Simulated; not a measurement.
Entries from a set of simulations; values are calculated unless marked as measured.

```xyz
5
Lattice="4.675 0.000 0.000 0.000 4.675 0.000 0.000 0.000 4.675" Properties=species:S:1:pos:R:3 pbc="T T T" subject="SrRhS3: relaxing a made-up structure" method="DFT, PBEsol, plane-wave PAW, files of the set soft_1, scalar-relativistic, no spin, cell and ions relaxed at zero pressure; PAW set soft_1" program="unnamed code" settings="cutoff 420 eV, 6×6×6 k-mesh, Fermi-Dirac occupations, smearing width 0.05 eV, PAW set soft 1" cost="1 run, 3.4 s in all on 4 threads of Intel Xeon Platinum 8375C at 2.90GHz (Ice Lake), shared host (the runs of this entry)" notes="This run has no spin polarisation although its electron count is odd. The runs have no spin, and magnetism wasn’t tested." space_group_relaxed="Pm-3m" conventional_cell="a = 4.675, b = 4.675, c = 4.675 Å; α = 90.0°, β = 90.0°, γ = 90.0°" volume_per_atom="20.43 Å³ (guess 19.54)"
Rh    2.337    2.337    2.337
Sr    0.000    0.000    0.000
S     2.337    0.000    2.337
S     0.000    2.337    2.337
S     2.337    2.337    0.000
```

[Logs are printed without paths, hosts, clocks, repeated set-up lines and the standing remarks that a program may print on its own settings, such as how far it seeks lower states.]

[Hosts, paths, dates, database ids (printed as entryN), source tags and the programs' standing remarks are cut or masked in the printed files.]
